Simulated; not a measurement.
**Structural relaxation of random alloy of the zinc-blende GaAs-GaSb line, x = 0.75 (64 atoms)**

How does random alloy of the zinc-blende GaAs-GaSb line, x = 0.75 (64 atoms) relax, and what do bonds, charges and levels look like afterwards?

Method: Kohn-Sham DFT, PBE, PAW (set soft_2), plane waves.

## Step 1: The structure

The cell holds 64 atoms: 32 Ga, 8 As and 24 Sb. Cell: a = 12.190 Å, b = 12.190 Å, c = 12.190 Å, α = 90.0°, β = 90.0°, γ = 90.0°. It derives from GaAs (zinc-blende GaAs-GaSb) and GaSb, repeated 2×2×2. Zinc-blende GaAs-GaSb: 64 atoms, 24 of 32 As sites given to Sb at random, cell and internal coordinates interpolated linearly between the end members (Vegard's rule); not relaxed, displaced by a Gaussian of 0.02 Å. Lattice constants are starting values near those of PBE.

What the set-up can't give: The host structure and its lattice constant were typed by rule, without a check against the phase diagram. The levels lack spin–orbit coupling, which is large for the heavy elements here.

## Step 2: Single point at the start

The forces at the start show how far the geometry lies from a minimum of this functional.

input.yaml

```yaml
crystal:
  lattice:
    - [12.19, 0.0, 0.0]
    - [0.0, 12.19, 0.0]
    - [0.0, 0.0, 12.19]
  atoms:
    - { symbol: Ga, position: [0.00267, 0.999, 0.99913] }
    - { symbol: As, position: [0.12324, 0.12642, 0.12122] }
    - { symbol: Ga, position: [0.00286, 0.24875, 0.25052] }
    - { symbol: Sb, position: [0.12459, 0.3774, 0.37162] }
    - { symbol: Ga, position: [0.24947, 0.99937, 0.25186] }
    - { symbol: Sb, position: [0.3732, 0.12472, 0.37356] }
    - { symbol: Ga, position: [0.25007, 0.25096, 0.99819] }
    - { symbol: As, position: [0.37688, 0.37648, 0.12582] }
    - { symbol: Ga, position: [0.00148, 0.99888, 0.4998] }
    - { symbol: As, position: [0.12346, 0.12456, 0.62587] }
    - { symbol: Ga, position: [0.99887, 0.24935, 0.74887] }
    - { symbol: Sb, position: [0.12361, 0.3739, 0.87498] }
    - { symbol: Ga, position: [0.24817, 0.00038, 0.75272] }
    - { symbol: As, position: [0.37622, 0.12469, 0.87354] }
    - { symbol: Ga, position: [0.24877, 0.25278, 0.50008] }
    - { symbol: Sb, position: [0.37395, 0.37531, 0.62845] }
    - { symbol: Ga, position: [0.0002, 0.50101, 0.00049] }
    - { symbol: Sb, position: [0.12442, 0.62313, 0.12443] }
    - { symbol: Ga, position: [0.99966, 0.75096, 0.25138] }
    - { symbol: As, position: [0.12653, 0.87547, 0.37645] }
    - { symbol: Ga, position: [0.24876, 0.50206, 0.25084] }
    - { symbol: Sb, position: [0.37451, 0.6258, 0.37488] }
    - { symbol: Ga, position: [0.25186, 0.75249, 0.00359] }
    - { symbol: Sb, position: [0.37271, 0.87263, 0.12417] }
    - { symbol: Ga, position: [0.00026, 0.50144, 0.50052] }
    - { symbol: Sb, position: [0.12168, 0.6245, 0.62636] }
    - { symbol: Ga, position: [0.00038, 0.75125, 0.74964] }
    - { symbol: Sb, position: [0.12467, 0.87531, 0.87567] }
    - { symbol: Ga, position: [0.25033, 0.5002, 0.7489] }
    - { symbol: As, position: [0.37562, 0.6252, 0.87685] }
    - { symbol: Ga, position: [0.25197, 0.7503, 0.49938] }
    - { symbol: Sb, position: [0.37395, 0.87569, 0.62513] }
    - { symbol: Ga, position: [0.49944, 7.0e-05, 0.99898] }
    - { symbol: Sb, position: [0.62615, 0.12427, 0.12701] }
    - { symbol: Ga, position: [0.50066, 0.25097, 0.2482] }
    - { symbol: Sb, position: [0.62528, 0.37622, 0.37344] }
    - { symbol: Ga, position: [0.74956, 5.0e-05, 0.24775] }
    - { symbol: Sb, position: [0.87552, 0.12639, 0.37359] }
    - { symbol: Ga, position: [0.75058, 0.24785, 0.99994] }
    - { symbol: Sb, position: [0.87235, 0.37684, 0.12567] }
    - { symbol: Ga, position: [0.49996, 0.99873, 0.50209] }
    - { symbol: Sb, position: [0.62823, 0.12195, 0.62703] }
    - { symbol: Ga, position: [0.50267, 0.25055, 0.74803] }
    - { symbol: Sb, position: [0.62642, 0.3747, 0.87401] }
    - { symbol: Ga, position: [0.74798, 0.0009, 0.7513] }
    - { symbol: Sb, position: [0.87398, 0.12585, 0.87312] }
    - { symbol: Ga, position: [0.75132, 0.25008, 0.49969] }
    - { symbol: Sb, position: [0.87483, 0.37643, 0.62623] }
    - { symbol: Ga, position: [0.50087, 0.50023, 0.00013] }
    - { symbol: As, position: [0.62601, 0.62538, 0.12612] }
    - { symbol: Ga, position: [0.49949, 0.74601, 0.2517] }
    - { symbol: As, position: [0.62859, 0.87572, 0.37484] }
    - { symbol: Ga, position: [0.74978, 0.4998, 0.25003] }
    - { symbol: Sb, position: [0.87316, 0.62415, 0.37336] }
    - { symbol: Ga, position: [0.75041, 0.74951, 0.00081] }
    - { symbol: Sb, position: [0.87471, 0.87662, 0.12535] }
    - { symbol: Ga, position: [0.50359, 0.49689, 0.49894] }
    - { symbol: Sb, position: [0.62648, 0.62915, 0.62459] }
    - { symbol: Ga, position: [0.50007, 0.74963, 0.75218] }
    - { symbol: Sb, position: [0.62453, 0.87612, 0.87448] }
    - { symbol: Ga, position: [0.74791, 0.50051, 0.75083] }
    - { symbol: Sb, position: [0.87712, 0.62482, 0.87399] }
    - { symbol: Ga, position: [0.75092, 0.75039, 0.50046] }
    - { symbol: Sb, position: [0.87488, 0.8769, 0.62561] }
kpoints:
  mp_grid: { grid: [2, 2, 2] }
hamiltonian:
  xc: pbe
scf:
  occupations: { method: fermi_dirac, width: 0.1 }
output:
  forces: true
```

Command:

```sh
> dft run input.yaml --threads 6 --pin off --max-ram 76800MiB --backend cuda --events-out ev --progress --plain --runs-dir out
```

Numbers of over 12 decimals in the logs are rounded to 6 here.

Log:

```text
Engine: dft, x86_64-unknown-linux-gnu
Pseudopotentials: kind: paw
Pseudopotential: Ga, paw, valence charge 13, recommended cutoff 420 eV (normal), Ga.paw
Pseudopotential: As, paw, valence charge 15, recommended cutoff 420 eV (normal), As.paw
Pseudopotential: Sb, paw, valence charge 15, recommended cutoff 420 eV (normal), Sb.paw
[... 5 lines on functional and potentials left out ...]
concurrent solve slots: 4 of 6 are kept, ahead of what memory takes: no pass of the eigensolver takes more rounds on 4
device memory: the entry about to start is reckoned to put 23.2 GiB on a device that reports 46.7 GiB free
GPU FFT provider: cuFFT
GPU libraries: cuBLAS 13.8.2, cuFFT 12.4.0, cuSOLVER 12.3.4
Crystal: 64 atoms, lattice volume = 1811.386 Å³
Basis set: ecut = 420 eV, 35513 PW (Γ), exchange–correlation on 180×180×180 points (8 copies of the dense FFT grid, shifted against one another)
Bands: 512, of which v1, the nominal top of the filled ones, is band 448 counted from 1 (447 counted from 0)
Symmetry: 1 space group operations
Space group: P1 (ITA 1), of the structure as read, at distance tolerance 1.2e-4 Å
k-points: 8
[... 7 lines on functional and potentials left out ...]
Initial density: superposition of atomic densities (neutral atoms: chi_scale 0, normalization atom), corrected by the library's trained network
Initial wavefunctions: pseudopotential atomic-orbital guess
GPU buffer pool allocated for 729000 grid points (all kernels)
GPU transforms: local potential and band sums: pruned to the plane-wave sphere, on 81×81×81
Functional: x = pbe(κ = 0.804, μ = 0.219515), c = pbe(β = 0.066725)
SCF iter   1: F=—  HF=-315543.986278 eV  |F-HF|=—  |Δ(HF+E_count)|=         —  Δρ=1.47e-3  dr2=7.95e-2  ethr=1.77e-3  ⟨swp⟩=6.0  Hψ=15212  notcnv=0
preconditioner: auto → LDOS  [insulator: Δε(μ)=0.293 eV  Ē_g=13.101 eV  σ=0.100 eV  W_gap=0.57  n_scr=460 (ndim 8)  ℏωp=20.9 eV  f_vac=0.104  D(μ)=2.94/eV (n_scr^D=6)  ε∞_Penn≈3.6  β→1.0]
SCF iter   2: F=—  HF=-315543.971195 eV  |F-HF|=—  |Δ(HF+E_count)|=   1.51e-2  Δρ=1.57e-3  dr2=1.38e-1  ethr=8.88e-6  ⟨swp⟩=2.6  Hψ=9550  notcnv=0  defer=12
SCF iter   3: F=—  HF=-315543.944862 eV  |F-HF|=—  |Δ(HF+E_count)|=   2.63e-2  Δρ=4.98e-4  dr2=3.58e-2  ethr=8.88e-6  ⟨swp⟩=2.1  Hψ=7340  notcnv=0  defer=12
SCF iter   4: F=—  HF=-315543.941290 eV  |F-HF|=—  |Δ(HF+E_count)|=   3.57e-3  Δρ=1.71e-4  dr2=1.11e-3  ethr=4.00e-6  ⟨swp⟩=2.0  Hψ=4629  notcnv=0  defer=12
SCF iter   5: F=—  HF=-315543.934345 eV  |F-HF|=—  |Δ(HF+E_count)|=   6.95e-3  Δρ=5.28e-5  dr2=6.76e-5  ethr=1.24e-7  ⟨swp⟩=2.0  Hψ=7419  notcnv=0  defer=12
SCF iter   6: F=—  HF=-315543.941777 eV  |F-HF|=—  |Δ(HF+E_count)|=   7.43e-3  Δρ=1.87e-5  dr2=4.58e-5  ethr=7.55e-9  ⟨swp⟩=2.0  Hψ=6949  notcnv=0  defer=5
SCF iter   7: F=—  HF=-315543.941770 eV  |F-HF|=—  |Δ(HF+E_count)|=   6.76e-6  Δρ=5.72e-6  dr2=1.94e-6  ethr=5.11e-9  ⟨swp⟩=2.0  Hψ=6790  notcnv=0  defer=5
SCF iter   8: F=-315543.941770 eV  HF=-315543.941770 eV  |F-HF|=8.28e-8  |Δ(HF+E_count)|=   4.65e-7  Δρ=1.65e-6  dr2=4.78e-8  ethr=1.12e-11  ⟨swp⟩=3.0  Hψ=14715  notcnv=0
SCF 1 converged in 8 iterations: F = -315543.941770 eV  dr2 = 4.78e-8
  greatest PAW one-centre occupation: 0.999 electrons in one spin orbital (limit 2), on the As atom at site 1 (counted from 0), in its partial waves of l = 2
SCF converged after 8 iterations
Free energy (F): -315543.941770 eV
Harris-Foulkes:  -315543.941770 eV  (|F-HF|=8.28e-8)
Internal energy: -315543.832180 eV  (E = F + TS)
E sigma→0 (E₀):  -315543.886975 eV
Entropy (-TS):   -0.109589 eV (-1.712 meV/atom)
Fermi energy:    7.349464 eV
--- Per-component energies (eV) ---
  E_band       = -9211.123887
  E_kinetic    = 9477.523485
  E_local      = -127476.096304  (includes V_loc(G=0)·N_el)
  E_nonlocal   = 16923.532918
  E_hartree    = 59919.257152
  E_xc         = -6148.726096
  E_vxc        = -4774.556467  (∫ρ·V_xc dr)
  E_paw        = -188147.442670  (= ΣΔE_a)
  E_vpaw       = -23200.061431  (= ΣTr[D̂ρ^β])
  E_aug_tail   = -0.003424  (compensation charges beyond the density's cutoff)
  E_ewald      = -80091.877242
  E_smearing   = -0.109589  (= −TS)
  E_closure    = 0.000000  (closes the sum)
  Σ components = -315543.941770   (vs F -315543.941770, Δ=0.00e0)
--- Forces (eV/Å), atoms counted from 1 ---
  atom   1  Ga     0.08439723     0.74910883     0.49518309
  atom   2  As     0.24109617    -0.13932378     0.27099823
  atom   3  Ga     0.19422332    -0.32121728    -0.82412211
  atom   4  Sb     0.01988519    -0.16350367     0.38895450
  atom   5  Ga    -1.10766500    -0.03455013    -0.29088191
  atom   6  Sb     0.22625430     0.16142848     0.25507185
  atom   7  Ga     0.65632348    -0.54220443     0.57123830
  atom   8  As    -0.16790715    -0.03297256    -0.06972159
  atom   9  Ga     0.85802974     0.15925268    -0.04960527
  atom  10  As     0.13266427     0.08396253    -0.06870529
  atom  11  Ga     0.54432872    -0.46246372    -0.51606535
  atom  12  Sb     0.10254954     0.16329068    -0.09086251
  atom  13  Ga     0.15411807     1.06061148    -0.21817037
  atom  14  As    -0.03788206     0.11164811     0.08535794
[...]
atom  63  Ga    -0.31322929     0.63834568    -0.64202491
  atom  64  Sb    -0.00000203    -0.04617026     0.00340938
  max |Σ_I F_I| component: 1.12e-5 eV/Å
```

It took 7.5 s on 1 × NVIDIA H100 80GB HBM3 with 6 threads of AMD EPYC 7R13 (Zen 3), shared host; peak memory 1.6 GiB; 19 s of CPU time.

In the SCF lines HF is the Harris–Foulkes energy and dr2 the Hartree energy of the density residual, in eV; the loop may stop once dr2 is under the threshold and the program's other checks hold. Hψ counts applications of the Hamiltonian.

That memory is the host's; the program planned up to 23.2 GiB on the GPU.

Read from the output:

```
free energy            : -315543.9418 eV
free energy per atom   : -4930.3741 eV/atom
SCF cycles             : 8
r.m.s. force component : 0.3826 eV/Å
longest force          : 1.285 eV/Å
Fermi energy           : 7.349 eV
```

The r.m.s. force component of 0.38 eV/Å sets the starting point.

Length of the force by element:

| element | coordination | atoms | mean length of the force (eV/Å) | spread | least | most |
| --- | --- | --- | --- | --- | --- | --- |
| As | all | 8 | 0.189 | 0.0969 | 0.0925 | 0.389 |
| Ga | all | 32 | 0.798 | 0.321 | 0.111 | 1.28 |
| Sb | all | 24 | 0.378 | 0.161 | 0.0463 | 0.806 |

## Step 3: Cell and atoms relaxed

Cell and atoms are freed together, to release stress as well as forces.

input.yaml: that of step 2 with these lines changed.

```diff
@@ -15 +15,5 @@
   forces: true
+relax:
+  f_tol: 0.04
+  max_steps: 150
+  cell: {}
```

Log:

```text
[...]
GPU FFT provider: cuFFT
GPU libraries: cuBLAS 13.8.2, cuFFT 12.4.0, cuSOLVER 12.3.4
Crystal: 64 atoms, lattice volume = 1811.386 Å³
Basis set: ecut = 420 eV, 35513 PW (Γ), exchange–correlation on 180×180×180 points (8 copies of the dense FFT grid, shifted against one another)
Bands: 538, of which v1, the nominal top of the filled ones, is band 448 counted from 1 (447 counted from 0)
Symmetry: 1 space group operations
[...]
k-points: 8
[...]
GPU buffer pool allocated for 729000 grid points (all kernels)
[...]
SCF iter   1: F=—  HF=-315543.984822 eV  |F-HF|=—  |Δ(HF+E_count)|=         —  Δρ=1.47e-3  dr2=7.90e-2  ethr=1.77e-3  ⟨swp⟩=6.0  Hψ=15864  notcnv=0
[...]
SCF iter   8: F=-315543.941770 eV  HF=-315543.941770 eV  |F-HF|=7.85e-8  |Δ(HF+E_count)|=   4.43e-7  Δρ=1.77e-6  dr2=5.69e-8  ethr=1.12e-11  ⟨swp⟩=3.0  Hψ=14860  notcnv=0
SCF 1 converged in 8 iterations: F = -315543.941770 eV  dr2 = 5.69e-8
[...]
relax step   1: F+E_penalty+E_count = -315543.94176975 eV  Δ(F+E_penalty+E_count) = +0.000e0 eV  max|allowed force component| = 1.162e0 eV/Å  Δτ_max = 0.0000 Å  P = +0.573 GPa  Ω = 1811.386 Å³  (8 SCF iters, dr2 threshold 1.00e-7 eV, accepted)
[...]
relax step   2: F+E_penalty+E_count = -315545.83578604 eV  Δ(F+E_penalty+E_count) = -1.894e0 eV  max|allowed force component| = 3.141e-1 eV/Å  Δτ_max = 0.1949 Å  P = -0.463 GPa  Ω = 1833.868 Å³  energy of the carried Pulay correction = -4.725e-3 eV  (8 SCF iters, dr2 threshold 6.40e-6 eV, accepted)
[...]
relax step   3: F+E_penalty+E_count = -315545.95169888 eV  Δ(F+E_penalty+E_count) = -1.159e-1 eV  max|allowed force component| = 1.727e-2 eV/Å  Δτ_max = 0.0378 Å  P = -0.047 GPa  Ω = 1817.785 Å³  energy of the carried Pulay correction = -1.351e-3 eV  (6 SCF iters, dr2 threshold 6.17e-6 eV, accepted)
[...]
relax step   4: F+E_penalty+E_count = -315545.95338771 eV  Δ(F+E_penalty+E_count) = -1.689e-3 eV  max|allowed force component| = 3.288e-3 eV/Å  Δτ_max = 0.0075 Å  P = -0.002 GPa  Ω = 1816.043 Å³  energy of the carried Pulay correction = -9.835e-4 eV  (7 SCF iters, dr2 threshold 1.14e-8 eV, accepted)
[...]
relax step   5: F+E_penalty+E_count = -315545.95444136 eV  Δ(F+E_penalty+E_count) = -1.054e-3 eV  max|allowed force component| = 3.281e-3 eV/Å  Δτ_max = 0.0000 Å  P = -0.003 GPa  Ω = 1816.043 Å³  stress off target by 3.62e-3 GPa  SCF on the basis re-selected at this cell (its energy is not comparable with the rows above)  (6 SCF iters)
basis re-selected at this cell: Δ(F+E_penalty+E_count) = -1.054e-3 eV, ΔP = -0.001 GPa vs the last step (what re-selecting the basis moved, of the pressure what is left beyond the Pulay correction that the steps carried, after the strain that the cell walked since its last selection, [...]
SCF converged after 6 iterations
Free energy (F): -315545.954441 eV
[...]
Internal energy: -315545.836016 eV  (E = F + TS)
E sigma→0 (E₀):  -315545.895229 eV
Entropy (-TS):   -0.118425 eV (-1.850 meV/atom)
Fermi energy:    7.332920 eV
[...]
--- Forces (eV/Å), atoms counted from 1 ---
  atom   1  Ga     0.00063350    -0.00001644     0.00227642
  atom   2  As    -0.00096402     0.00121418    -0.00033337
  atom   3  Ga     0.00046021    -0.00167745    -0.00132380
  atom   4  Sb    -0.00036959     0.00059688    -0.00124454
  atom   5  Ga     0.00281862    -0.00328125     0.00154704
  atom   6  Sb    -0.00070246    -0.00043144     0.00089656
  atom   7  Ga    -0.00276619     0.00210919    -0.00004330
  atom   8  As    -0.00033026     0.00131572    -0.00133580
  atom   9  Ga    -0.00199489    -0.00006827     0.00176352
  atom  10  As    -0.00193051    -0.00005514     0.00060437
  atom  11  Ga     0.00127246    -0.00054622    -0.00037909
  atom  12  Sb    -0.00027372    -0.00084634    -0.00127575
  atom  13  Ga     0.00307806    -0.00077335     0.00066826
  atom  14  As    -0.00172321    -0.00008748    -0.00077602
[...]
atom  63  Ga     0.00022520    -0.00099981     0.00158893
  atom  64  Sb     0.00056583    -0.00090408    -0.00157111
  max |Σ_I F_I| component: 1.02e-6 eV/Å
--- Stress (GPa, compression-positive) ---
       -0.003128       0.000308      -0.000539
        0.000308      -0.003220      -0.000602
       -0.000539      -0.000602      -0.002681
  P = ⅓ Tr σ = -0.0030 GPa (-0.030 kbar)
--- Band table (eV; the first three rows and the last of 8) ---
[...]
--- Relaxed structure (4 steps of the walk, 4 accepted, 1 SCFs on fresh bases) ---
  F+E_penalty+E_count = -315545.95444136 eV   max|allowed force component| = 3.281e-3 eV/Å   (the final SCF, on the basis selected at the relaxed cell)
  cell:  # Å, volume = 1816.0429 Å³
    - [12.203457, -0.000301038, -0.000409093]
    - [-0.000301038, 12.201240, -0.000525011]
    - [-0.000409093, -0.000525011, 12.196613]
  atoms:
    - { symbol: Ga, position: [0.00754434, 1.005505, 1.007725] }
    - { symbol: As, position: [0.129560, 0.124696, 0.125403] }
    - { symbol: Ga, position: [0.00617185, 0.242897, 0.242919] }
    - { symbol: Sb, position: [0.127733, 0.370886, 0.373021] }
[...]
- { symbol: Sb, position: [0.877035, 0.877235, 0.621384] }
```

It took 33 s on 1 × NVIDIA H100 80GB HBM3 with 6 threads; peak memory 1.8 GiB; 93 s of CPU time.

That memory is the host's; the program planned up to 23.6 GiB on the GPU.

The program notes that the band table was not solved further than the SCF left it.

The steps of the relaxation:

| step | energy less that of the first step (eV) | largest force component (eV/Å) | pressure (GPa) | volume (Å³) |
| --- | --- | --- | --- | --- |
| 1 | 0.0000 | 1.1624 | 0.57 | 1811.39 |
| 2 | -1.8940 | 0.3141 | -0.46 | 1833.87 |
| 3 | -2.0099 | 0.0173 | -0.05 | 1817.78 |
| 4 | -2.0116 | 0.0033 | 0.00 | 1816.04 |
| 5* | -2.0127 | 0.0033 | 0.00 | 1816.04 |

Relaxation steps marked * repeat the geometry before them on a plane-wave basis chosen anew for their cell, so energy and pressure can jump there.

| cell as run | before | after | change |
| --- | --- | --- | --- |
| a (Å) | 12.190 | 12.203 | +0.1 % |
| b (Å) | 12.190 | 12.201 | +0.1 % |
| c (Å) | 12.190 | 12.197 | +0.1 % |
| volume (Å³/atom) | 28.30 | 28.38 | +0.3 % |

The atoms that moved most (Å, as changes of fractional coordinates times the final cell):

| atom | dx | dy | dz | length |
| --- | --- | --- | --- | --- |
| Ga43 | -0.124 | -0.086 | 0.121 | 0.193 |
| Ga21 | 0.110 | -0.118 | -0.093 | 0.186 |
| Ga23 | 0.072 | -0.095 | -0.114 | 0.165 |
| Ga29 | 0.086 | 0.081 | 0.113 | 0.163 |
| Ga41 | 0.068 | -0.077 | -0.126 | 0.162 |
| Ga31 | -0.087 | 0.099 | -0.092 | 0.161 |
| Ga11 | 0.125 | -0.070 | -0.067 | 0.159 |
| Ga51 | 0.138 | 0.066 | -0.035 | 0.157 |

The relaxation changed the energy by -31.4 meV/atom, and atoms moved by 0.10 Å r.m.s., 0.19 Å at most.

[end of part 1 of 3]

[Logs are printed without paths, hosts, clocks, repeated set-up lines and the standing remarks that a program may print on its own settings, such as how far it seeks lower states.]

[Hosts, paths, dates, database ids (printed as entryN), source tags and the programs' standing remarks are cut or masked in the printed files.]
